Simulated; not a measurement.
# The potential step between two gates: 1T-ZrS2 3 layers, AA

Two oppositely charged gates put a neutral stack in a displacement field D. The voltage between them is D/ε₀ times an electrical distance, shorter than the real one because the stack screens.

**Method.** Plane waves with PAW datasets (the program's set soft_1), PBE-D3(BJ); isolated slab, charged sheets 5 Å from the outer atoms behind model barriers, atoms held. Voltages count from the uncharged case.

| run | D/ε₀ (V/nm) | step in an electron's potential, upper less lower gate (eV) |
| --- | --- | --- |
| run 1 | −1.810 | −1.810 |
| run 2 | 0.000 | 0.000 |
| run 3 | 0.905 | 0.905 |
| run 4 | 1.810 | 1.810 |
| run 5 | 2.714 | 2.714 |
| run 6 | 3.619 | ? |

Q: Estimate the withheld value from the rows shown.

A least-squares line through the 5 rows shown has slope 1.0000 and intercept 0.0000; no row lies more than 0.001 eV off it. The size of the slope, 1.000 nm, is the electrical distance; the sheets are 2.438 nm apart, and screening reaches beyond the outer atoms. At 3.619 it gives 1.0000 × 3.619 + 0.0000 = 3.619 eV, beyond the rows fitted. Rounding and scatter of the rows alone allow about ±0.001 eV there.

The run itself gives 3.616 eV: a miss of −0.003 eV, or 0.1 % of the value. Screening stays linear to within 1 % over this range.

**Limits.** The gates are model sheets, not atoms.

Measured cost of this study's runs, whether or not they are used above (PBE-D3(BJ), ZrS2, 9 atoms, cutoff 420 eV), all on 4 threads of Arm Neoverse V2, shared host:

| run | k-mesh | runs | wall time |
| --- | --- | --- | --- |
| cell relaxation | 12×12×1 | 1 | 86 s |
| SCF, bands and DOS | 24×24×1 | 3 | 95 s to 1.8 min each |
| SCF and bands | 24×24×1 | 3 | 1.8 min each |
